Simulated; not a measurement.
# One crystal, many levels of theory: InSe/InSe (GaSe type bilayer), part 2 of 2

What gap does each level of theory give for InSe/InSe (GaSe type bilayer), and in what time?

Density functionals, hybrids and G0W0, plane waves, PAW. Known limits of the many-body steps: finite bands, screening cutoff and k mesh; no spin-orbit coupling in G0W0; d shells not analysed.

So far. Step 3 (PBEsol+SOC on the 6×6×1 mesh): Over mesh and listed points the gap is 1.105 eV, from k = (0.067, 0.067, 0.000) to k = Γ. The least direct gap found is 1.192 eV, at k = Γ. On the 6×6×1 mesh alone the same run gives 1.160 eV, so that mesh misses an edge of PBEsol+SOC: 1.160 − 1.105 = +0.055 eV. PBEsol+SOC against PBEsol: 1.105 − 1.125 = −0.020 eV, with the same mesh, set of files (read in its fully relativistic form for the spin-orbit run) and cutoff, and both edges at the same k points.

**5. G0W0@PBEsol, 6×6×1 mesh, 1103 empty bands, screening to 80 eV, PAW set soft_1 files**

G0W0 replaces the xc potential by a self-energy built once from the orbitals of the start. Levels are corrected in the window of bands that the input names, at points of the mesh.

This step: G0W0 on PBEsol, plane waves, PAW; PAW set soft_1.

Contents of input.yaml:

```yaml
crystal:
  lattice:
    - [3.9571502013, 0.0, 0.0]
    - [-1.9785751006, 3.4269926009, 0.0]
    - [0.0, 0.0, 50.1]
  atoms:
    - { symbol: In, position: [0.3333333333, 0.6666666667, 0.446724869] }
    - { symbol: In, position: [0.3333333333, 0.6666666667, 0.3917908252] }
    - { symbol: Se, position: [0.6666666667, 0.3333333333, 0.472484368] }
    - { symbol: Se, position: [0.6666666667, 0.3333333333, 0.3659191446] }
    - { symbol: In, position: [0.6666666667, 0.3333333333, 0.6082105793] }
    - { symbol: In, position: [0.6666666667, 0.3333333333, 0.553272518] }
    - { symbol: Se, position: [0.0, 0.0, 0.6340808554] }
    - { symbol: Se, position: [0.0, 0.0, 0.5274798219] }
  periodic: [true, true, false]
kpoints:
  mp_grid: { grid: [6, 6, 1] }
hamiltonian:
  xc: pbesol
  pseudopotentials: { kind: paw, paw: { folder: soft_1 }, xc_functional: pbe }
scf:
  occupations: { method: fixed }
  convergence: { dr2_threshold: 1.0e-10 }
gw:
  n_empty_bands: 1103
  ecut_chi: 80.0
  qp_bands: [v2, c2]
  qp_kpoints: band_edges
  screening: { model: contour_deformation }
```

On the command line:

```bash
> dft run input.yaml --threads 2 --pin off --max-ram 92160MiB --backend cuda --events-out ev --progress --plain --runs-dir out --devices 1 --max-vram 13GiB
```

Numbers of over 12 decimals in the logs are rounded to 6 here.

Log:

```text
GPUs: using 1 of 1 available (devices: 1).
[...]
GPU FFT provider: cuFFT
GPU libraries: cuBLAS 13.8.2, cuFFT 12.4.0, cuSOLVER 12.3.4
Crystal: 8 atoms, lattice volume = 679.412 Å³
Basis set: ecut = 420 eV, 13463 PW (Γ)
Bands: 70, of which v1, the nominal top of the filled ones, is band 58 counted from 1 (57 counted from 0)
Symmetry: 6 space group operations
[...]
k-points: 7 of 36 (time reversal used)
[...]
2    60     -3.4769    -9.2244    -3.4349   -13.1618  0.7706    -2.9688    -2.9744  root
[...]
6    57     -7.1524   -14.9600     1.3334   -13.0416  0.7489    -7.7483    -7.7374  root
     6    58     -6.9217   -15.6737     1.4417   -13.6749  0.7469    -7.4869    -7.4787  root
     6    59     -3.6496    -7.3079    -3.2405   -10.8651  0.7764    -3.3309    -3.3329  root
     6    60     -3.5263    -7.3022    -3.2353   -10.8507  0.7748    -3.2110    -3.2131  root
[key lines of the parts left out:]
SCF converged after 15 iterations
Free energy (F): -43802.498707 eV
Fermi energy:    -5.643008 eV
```

Run time: 2.2 min. Hardware: 1 × NVIDIA H100 80GB HBM3 (shared by 6 runs) with 2 threads of AMD EPYC 7R13 (Zen 3), shared host; peak memory 4.8 GiB; 3.2 min of CPU time.

This step gave:

| Property | Result |
| --- | --- |
| bands summed | 1161 |
| plane waves in the screening matrix | 1051 |
| G0W0 gap over the corrected points | 2.086 eV |
| k of the valence top | 0, 0, 0 |
| k of the conduction bottom | 0, 0, 0 |
| starting gap on the mesh | 1.175 eV |
| Z at the valence top | 0.7532 |
| Z at the conduction bottom | 0.7771 |
| least direct G0W0 gap over the corrected points | 2.086 eV |

Over 6 of 7 irreducible mesh points the G0W0 gap is 2.086 eV, direct, at k = Γ. The PBEsol gap of this run on the mesh is 1.175 eV. Other states bound it: the two that bound the G0W0 gap lie 1.231 eV apart in PBEsol, so state for state the correction is 2.086 − 1.231 = +0.855 eV, while gap against gap it is 2.086 − 1.175 = +0.911 eV. The program's warnings for this run: eigensolver not converged.

**6. All levels together**

Each gap is the least one over the points named; times are wall times on shared hosts, not benchmarks. A G0W0 time includes the run's own self-consistent start. Runs with listed points see these and the mesh alone, so an edge that moves elsewhere is missed. Rows marked * are further runs, not shown as steps, whose inputs differ from the G0W0 step on the same start in the columns given; solver thresholds can differ too.

| level | mesh | files, cutoff | bands summed, screening | points | gap (eV) | valence top | conduction bottom | least direct gap (eV) | time |
| --- | --- | --- | --- | --- | --- | --- | --- | --- | --- |
| PBEsol | 6×6×1 | soft_1 PAW, 420 eV | - | mesh and path | 1.125 | (0.067, 0.067, 0.000) | Γ | 1.231 | 13 s |
| PBEsol+SOC | 6×6×1 | soft_1 PAW, 420 eV | - | mesh and listed points | 1.105 | (0.067, 0.067, 0.000) | Γ | 1.192 | 12 s |
| HSE06 | 6×6×1 | soft_1 PAW, 420 eV | - | mesh and listed points | 1.960 | (0.067, 0.067, 0.000) | Γ | 2.028 | 1.8 min |
| G0W0@PBEsol* | 6×6×1 | soft_1 PAW, 420 eV | 508, 44 eV | 6 of 7 irreducible mesh points | 2.051 | (0.000, 0.167, 0.000) | Γ | 2.069 | 75 s |
| G0W0@PBEsol | 6×6×1 | soft_1 PAW, 420 eV | 1161, 80 eV | 6 of 7 irreducible mesh points | 2.086 | Γ | Γ | 2.086 | 2.2 min |

**7. Results**

```json
{
  "PBEsol, over mesh and path": "1.125 eV",
  "PBEsol+SOC, over mesh and listed points": "1.105 eV",
  "HSE06, over mesh and listed points": "1.960 eV",
  "G0W0@PBEsol (1161 bands, 6×6×1), over 6 of 7 irreducible mesh points": "2.086 eV",
  "known limits": "finite bands, screening cutoff and k mesh; no spin-orbit coupling in G0W0; d shells not analysed"
}
```

In words: The rows run from 1.105 eV (PBEsol+SOC) to 2.086 eV (G0W0@PBEsol (1161 bands, 6×6×1)). They differ in bands and screening cutoff of G0W0 and the points over which the gap was sought as well as in level, so only pairs that share these are like for like. PBEsol+SOC against PBEsol: 1.105 − 1.125 = −0.020 eV, with the same mesh, set of files (read in its fully relativistic form for the spin-orbit run) and cutoff, and both edges at the same k points. The spin-orbit run sees mesh and listed points alone, so its gap is an upper bound: the coupling can move an edge off these points, the more so as this crystal has no centre of inversion, and the change over the zone, its sign included where it is small, is not known. HSE06 against PBEsol: 1.960 − 1.125 = +0.835 eV, with the same mesh, files and cutoff, and both edges at the same k points. G0W0@PBEsol (1161 bands, 6×6×1) moves the gap of its own start on the mesh by 2.086 − 1.175 = +0.911 eV, with other states at the edges (they lie 1.231 eV apart at the start). Over mesh and path, PBEsol puts the valence top at k = (0.067, 0.067, 0.000), where no G0W0 correction was computed. The G0W0 gap over the whole zone is therefore not known from this run; at its settings it can only be equal to or under the 2.086 eV found, and no correction is carried over from another point. For the start itself the gap is 1.125 eV over mesh and path and 1.175 eV on the mesh of the G0W0 run. What spin-orbit coupling does to the G0W0 levels was not computed, so no sum with the G0W0 gap is formed. For G0W0@PBEsol: from 508 bands and 44 eV to 1161 bands and 80 eV the gap moves by 2.086 − 2.051 = +0.035 eV; bands and screening cutoff rise together, so their parts are not told apart. The states that bound the gap change along the series, so no limit is drawn and it is not known. For G0W0@PBEsol (1161 bands, 6×6×1): the program's warnings for this run: eigensolver not converged. The G0W0 runs are scalar-relativistic. One-shot GW is known to converge slowly in bands for compounds with shallow d shells. The cell holds In; the filling of the d shell and its place against the gap were not analysed here. No pair of G0W0 runs that differ in the mesh alone is shown (6×6×1 is a supercell whose nearest images lie 24 Å apart), so the error from the mesh is not known here. G0W0 is shown with one set of atomic data (soft_1 PAW), so the error from the files is not known here.

[Paths, hosts, dates, memory and timing lines, banners, echoed tables and standing remarks are left out of the program output.]

[Logs are printed without paths, hosts, clocks, repeated set-up lines and the standing remarks that a program may print on its own settings, such as how far it seeks lower states.]

[Runs of the session that timed out or met a known fault of the program may be left out.]

[Cells called generated may have been cut or substituted from an entry of the Crystallography Open Database or the Materials Project.]

[Hosts, paths, dates, database ids (printed as entryN), source tags and the programs' standing remarks are cut or masked in the printed files.]
